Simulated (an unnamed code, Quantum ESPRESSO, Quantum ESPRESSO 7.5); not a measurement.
# Complex bands of CdF2, fluorite type, lattice constant set to 5.378 Å

How good a tunnel barrier is CdF2, fluorite type, lattice constant set to 5.378 Å?

Method: plane-wave DFT, LDA, GBRV ultrasoft pseudopotentials (cross-check by the unnamed code with PAW datasets), in Quantum ESPRESSO 7.5.

## (1) The structure

It takes space group Fm-3m (No. 225, cubic). Conventional cell: a = 5.378 Å, b = 5.378 Å, c = 5.378 Å, α = 90.00°, β = 90.00°, γ = 90.00°. Nearest to Cd lie 8 F at 2.33 Å. F has 4 Cd at 2.33 Å nearest. Farther neighbours and most contacts between anions are not listed.

## (2) Self-consistent run

pwcond needs a cell whose third axis lies along the current and stands perpendicular to the other two.

Contents of scf.in:

```
&control
  prefix = 'scf'
  outdir = './out'
  pseudo_dir = './pseudo'
  calculation = 'scf'
  tprnfor = .true.
/
&system
  ibrav = 0
  nat = 6
  ntyp = 2
  ecutwfc = 40
  ecutrho = 200
  occupations = 'fixed'
  nbnd = 30
/
&electrons
  conv_thr = 1e-09
  mixing_beta = 0.6
  electron_maxstep = 120
/
ATOMIC_SPECIES
  Cd  112.4140  cd_lda_v1.uspp.F.UPF
  F   18.9984  f_lda_v1.4.uspp.F.UPF
CELL_PARAMETERS angstrom
  3.80282026922125 0.00000000000000 0.00000000000000
  0.00000000000000 3.80282026922125 0.00000000000000
  0.00000000000000 0.00000000000000 5.37800000000000
ATOMIC_POSITIONS crystal
  Cd  0.000000000000 0.000000000000 0.000000000000
  F   0.500000000000 0.000000000000 0.250000000000
  F   0.000000000000 0.500000000000 0.250000000000
  Cd  0.500000000000 0.500000000000 0.500000000000
  F   0.500000000000 0.000000000000 0.750000000000
  F   0.000000000000 0.500000000000 0.750000000000
K_POINTS automatic
  6 6 6 0 0 0
```

Started as:

```console
$ OMP_NUM_THREADS=1 mpirun -n 2 pw.x -nk 2 -in scf.in > scf.out
```

Output:

```text
Program PWSCF v.7.5 starts
[citation notice left out]

     Parallel version (MPI & OpenMP), running on       2 processor cores
     Number of MPI processes:                 2
     Threads/MPI process:                     1

     MPI processes distributed on     1 nodes
[...]
Current dimensions of program PWSCF are:
     Max number of different atomic species (ntypx) = 10
     Max number of k-points (npk) =  40000
     Max angular momentum in pseudopotentials (lmaxx) =  4
     Found identity + ( -0.5000 -0.5000 -0.5000) symmetry
     This is a supercell, fractional translations are disabled
     Message from routine setup:
     using ibrav=0 with symmetry is DISCOURAGED, use correct ibrav instead

     K-points division:     npool     =       2
     Subspace diagonalization in iterative solution of the eigenvalue problem:
     a serial algorithm will be used

     G-vector sticks info
     --------------------
     sticks:   dense  smooth     PW     G-vecs:    dense   smooth      PW
     Sum         829     665    197                25065    17857    2995

     Using Slab Decomposition

     bravais-lattice index     =            0
     lattice parameter (alat)  =       7.1863  a.u.
     unit-cell volume          =     524.8425 (a.u.)^3
     number of atoms/cell      =            6
     number of atomic types    =            2
     number of electrons       =        52.00
     number of Kohn-Sham states=           30
     kinetic-energy cutoff     =      40.0000  Ry
     charge density cutoff     =     200.0000  Ry
     scf convergence threshold =      1.0E-09
     mixing beta               =       0.6000
     number of iterations used =            8  plain     mixing
     Exchange-correlation=  SLA  PZ   NOGX NOGC
                           (   1   1   0   0   0   0   0)

     celldm(1)=   7.186289  celldm(2)=   0.000000  celldm(3)=   0.000000
     celldm(4)=   0.000000  celldm(5)=   0.000000  celldm(6)=   0.000000

     crystal axes: (cart. coord. in units of alat)
               a(1) = (   1.000000   0.000000   0.000000 )
               a(2) = (   0.000000   1.000000   0.000000 )
               a(3) = (   0.000000   0.000000   1.414214 )

     reciprocal axes: (cart. coord. in units 2 pi/alat)
               b(1) = (  1.000000  0.000000  0.000000 )
               b(2) = (  0.000000  1.000000  0.000000 )
               b(3) = (  0.000000  0.000000  0.707107 )

     PseudoPot. # 1 for Cd read from file:
     ./pseudo/cd_lda_v1.uspp.F.UPF
     Pseudo is Ultrasoft + core correction, Zval = 12.0
     Generated by new atomic code, or converted to UPF format
     Using radial grid of  889 points,  6 beta functions with:
                l(1) =   0
                l(2) =   0
                l(3) =   1
                l(4) =   1
                l(5) =   2
                l(6) =   2
     Q(r) pseudized with  6 coefficients,  rinner =    1.000   1.000   1.000
                                                       1.000   1.000

     PseudoPot. # 2 for F  read from file:
     ./pseudo/f_lda_v1.4.uspp.F.UPF
     Pseudo is Ultrasoft, Zval =  7.0
     Generated by new atomic code, or converted to UPF format
     Using radial grid of  799 points,  4 beta functions with:
                l(1) =   0
                l(2) =   0
                l(3) =   1
                l(4) =   1
     Q(r) pseudized with  8 coefficients,  rinner =    0.950   0.950   0.950

     atomic species   valence    mass     pseudopotential
     Cd               12.00   112.41400     Cd( 1.00)
     F                 7.00    18.99840     F ( 1.00)

     16 Sym. Ops., with inversion, found

   Cartesian axes

     site n.     atom                  positions (alat units)
         1        Cd     tau(   1) = (   0.0000000   0.0000000   0.0000000  )
         2        F      tau(   2) = (   0.5000000   0.0000000   0.3535534  )
         3        F      tau(   3) = (   0.0000000   0.5000000   0.3535534  )
         4        Cd     tau(   4) = (   0.5000000   0.5000000   0.7071068  )
         5        F      tau(   5) = (   0.5000000   0.0000000   1.0606602  )
         6        F      tau(   6) = (   0.0000000   0.5000000   1.0606602  )

     number of k points=    40
                       cart. coord. in units 2pi/alat
        k(    1) = (   0.0000000   0.0000000   0.0000000), wk =   0.0092593
        k(    2) = (   0.0000000   0.0000000   0.1178511), wk =   0.0185185
        k(    3) = (   0.0000000   0.0000000   0.2357023), wk =   0.0185185
        k(    4) = (   0.0000000   0.0000000  -0.3535534), wk =   0.0092593
        k(    5) = (   0.0000000   0.1666667   0.0000000), wk =   0.0370370
        k(    6) = (   0.0000000   0.1666667   0.1178511), wk =   0.0740741
        k(    7) = (   0.0000000   0.1666667   0.2357023), wk =   0.0740741
        k(    8) = (   0.0000000   0.1666667  -0.3535534), wk =   0.0370370
        k(    9) = (   0.0000000   0.3333333   0.0000000), wk =   0.0370370
        k(   10) = (   0.0000000   0.3333333   0.1178511), wk =   0.0740741
[...]
k(   40) = (  -0.5000000  -0.5000000  -0.3535534), wk =   0.0092593

     Dense  grid:    25065 G-vectors     FFT dimensions: (  36,  36,  45)

     Smooth grid:    17857 G-vectors     FFT dimensions: (  30,  30,  45)

     Estimated max dynamical RAM per process >      78.97 MB

     Estimated total dynamical RAM >     151.83 MB

     Check: negative core charge=   -0.000002

     Initial potential from superposition of free atoms

     starting charge      50.9999, renormalised to      52.0000

     negative rho (up, down):  3.978E-02 0.000E+00
     Starting wfcs are   34 randomized atomic wfcs

     total cpu time spent up to now is        1.4 secs

     per-process dynamical memory:    45.5 Mb

     Self-consistent Calculation

     iteration #  1     ecut=    40.00 Ry     beta= 0.60
     Davidson diagonalization with overlap
     ethr =  1.00E-02,  avg # of iterations =  2.2

     Threshold (ethr) on eigenvalues was too large:
     Diagonalizing with lowered threshold

     Davidson diagonalization with overlap
     ethr =  3.44E-04,  avg # of iterations =  1.8

     negative rho (up, down):  3.948E-02 0.000E+00

     total cpu time spent up to now is        3.8 secs

     total energy              =    -423.52332727 Ry
     estimated scf accuracy    <       0.17371913 Ry

     iteration #  2     ecut=    40.00 Ry     beta= 0.60
[...]
negative rho (up, down):  3.978E-02 0.000E+00

[...]
total energy              =    -423.56160620 Ry
     estimated scf accuracy    <       0.10061297 Ry

     iteration #  3     ecut=    40.00 Ry     beta= 0.60
[...]
negative rho (up, down):  3.984E-02 0.000E+00

[...]
total energy              =    -423.58017247 Ry
     estimated scf accuracy    <       0.00280874 Ry

     iteration #  4     ecut=    40.00 Ry     beta= 0.60
[...]
negative rho (up, down):  3.984E-02 0.000E+00

[...]
total energy              =    -423.58030779 Ry
     estimated scf accuracy    <       0.00014377 Ry

     iteration #  5     ecut=    40.00 Ry     beta= 0.60
[...]
negative rho (up, down):  3.988E-02 0.000E+00

[...]
total energy              =    -423.58040786 Ry
     estimated scf accuracy    <       0.00000675 Ry

     iteration #  6     ecut=    40.00 Ry     beta= 0.60
[...]
negative rho (up, down):  3.988E-02 0.000E+00

[...]
total energy              =    -423.58040940 Ry
     estimated scf accuracy    <       0.00000160 Ry

     iteration #  7     ecut=    40.00 Ry     beta= 0.60
[...]
negative rho (up, down):  3.989E-02 0.000E+00

[...]
total energy              =    -423.58040974 Ry
     estimated scf accuracy    <          5.2E-09 Ry

     iteration #  8     ecut=    40.00 Ry     beta= 0.60
[...]
negative rho (up, down):  3.989E-02 0.000E+00

[...]
total energy              =    -423.58040977 Ry
     estimated scf accuracy    <          4.0E-09 Ry

     iteration #  9     ecut=    40.00 Ry     beta= 0.60
[...]
negative rho (up, down):  3.989E-02 0.000E+00

[...]
End of self-consistent calculation

          k = 0.0000 0.0000 0.0000 (  2245 PWs)   bands (ev):

   -16.0899 -15.5836 -15.2881 -14.8983  -1.2023  -1.2023  -1.2023  -1.0493
    -0.1707  -0.1707   0.1177   0.1177   0.2438   0.4193   1.3072   1.3214
     1.3214   3.3781   3.3781   3.3781   3.8648   3.9804   3.9804   3.9804
     4.3354   4.3354   7.2027  12.1774  13.7713  15.9278

          k = 0.0000 0.0000 0.1179 (  2225 PWs)   bands (ev):

   -16.0580 -15.6199 -15.2634 -14.9260  -1.1625  -1.1625  -1.1010  -0.9384
    -0.3115  -0.3115   0.0781   0.1262   0.2353   0.3007   1.3606   1.5302
     1.5302   3.0804   3.2865   3.2865   3.8778   3.9758   3.9777   3.9777
     4.3037   4.3037   7.5672  11.6491  13.8378  16.2742

          k = 0.0000 0.0000 0.2357 (  2248 PWs)   bands (ev):

   -15.9697 -15.7170 -15.1950 -15.0003  -1.0436  -1.0436  -0.8205  -0.6512
    -0.5866  -0.5866  -0.0569  -0.0140   0.1489   0.2118   1.5411   1.9949
     1.9949   2.4659   2.9875   2.9875   3.9070   3.9619   4.0157   4.0157
     4.2189   4.2189   8.4169  10.5903  14.1299  15.4286

          k = 0.0000 0.0000-0.3536 (  2236 PWs)   bands (ev):

   -15.8455 -15.8455 -15.0991 -15.0991  -0.8472  -0.8472  -0.8472  -0.8472
    -0.4256  -0.4256  -0.3131  -0.3131   0.1803   0.1803   1.9032   1.9032
     2.5221   2.5221   2.5221   2.5221   3.9384   3.9384   4.1094   4.1094
     4.1094   4.1094   9.4664   9.4664  14.6683  14.6683

          k = 0.0000 0.1667 0.0000 (  2255 PWs)   bands (ev):

   -16.0269 -15.5452 -15.3305 -14.9531  -1.1282  -1.1277  -0.9998  -0.9230
    -0.2311  -0.0823   0.0691   0.1143   0.1232   0.2050   1.0507   1.5640
     1.7976   2.8157   3.2025   3.2931   3.7237   3.8658   3.9668   3.9837
     4.1086   4.2845   7.9000  12.1908  14.3019  15.5825

          k = 0.0000 0.1667 0.1179 (  2236 PWs)   bands (ev):

   -15.9966 -15.5797 -15.3064 -14.9798  -1.0971  -1.0971  -0.9005  -0.8381
    -0.3763  -0.2381   0.0861   0.0861   0.1778   0.2303   1.1119   1.7061
     1.8794   2.6255   3.2028   3.2028   3.7008   3.7390   3.9856   3.9856
     4.0702   4.2578   8.2048  11.7992  14.0899  15.6102

[...]
highest occupied, lowest unoccupied level (ev):     4.4269    7.2027

!    total energy              =    -423.58040977 Ry
     estimated scf accuracy    <          2.2E-10 Ry

     The total energy is the sum of the following terms:
     one-electron contribution =    -119.51378693 Ry
     hartree contribution      =     103.03334226 Ry
     xc contribution           =    -114.70821764 Ry
     ewald contribution        =    -292.39174745 Ry

     convergence has been achieved in   9 iterations

     negative rho (up, down):  3.989E-02 0.000E+00

     Forces acting on atoms (cartesian axes, Ry/au):

     atom    1 type  1   force =     0.00000000    0.00000000    0.00000000
     atom    2 type  2   force =     0.00000000    0.00000000   -0.00000232
     atom    3 type  2   force =     0.00000000    0.00000000   -0.00000232
     atom    4 type  1   force =     0.00000000    0.00000000    0.00000000
     atom    5 type  2   force =     0.00000000    0.00000000    0.00000232
     atom    6 type  2   force =     0.00000000    0.00000000    0.00000232

     Total force =     0.000005     Total SCF correction =     0.000001
     SCF correction compared to forces is large: reduce conv_thr to get better values

[...]
=------------------------------------------------------------------------------=
   JOB DONE.
=------------------------------------------------------------------------------=
```

Run time: 19 s. Hardware: 2 MPI ranks of Intel Xeon Platinum 8488C (Sapphire Rapids), shared host; peak memory 0.2 GiB; 37 s of CPU time.

Numbers from this step:

```
free energy                          : -5763.1051 eV
valence top, on the run's zero       : 4.427 eV
conduction bottom, on the run's zero : 7.203 eV
gap by band count                    : 2.776 eV
```

The program's own clock; routines nest. Time by routine:

| routine | wall time (s) | calls |
| --- | --- | --- |
| PWSCF | 17.89 | 1 |
| electrons | 16.27 | 1 |
| c_bands | 13.68 | 10 |
| cegterg | 12.59 | 200 |
| h_psi | 8.67 | 888 |
| vloc_psi | 7.07 | 888 |
| fftw | 7.06 | 42252 |
| sum_band | 2.11 | 10 |
| init_run | 1.28 | 1 |
| calbec | 1.14 | 1168 |
| h_psi:calbec | 0.82 | 888 |
| s_psi | 0.68 | 888 |
| add_vuspsi | 0.68 | 888 |
| cdiaghg | 0.65 | 848 |

The run needed 9 iterations to bring the estimated error under 1e-09 Ry.

[end of part 1 of 4]

[Logs are printed without paths, hosts, clocks, repeated set-up lines and the standing remarks that a program may print on its own settings, such as how far it seeks lower states.]

[Hosts, paths, dates, database ids (printed as entryN), source tags and the programs' standing remarks are cut or masked in the printed files.]

[Maps of the electrostatic potential energy from the unnamed code leave out the sawtooth potential of an applied field or a dipole correction, so their vacuum need not be flat; planar profiles and work functions include it.]
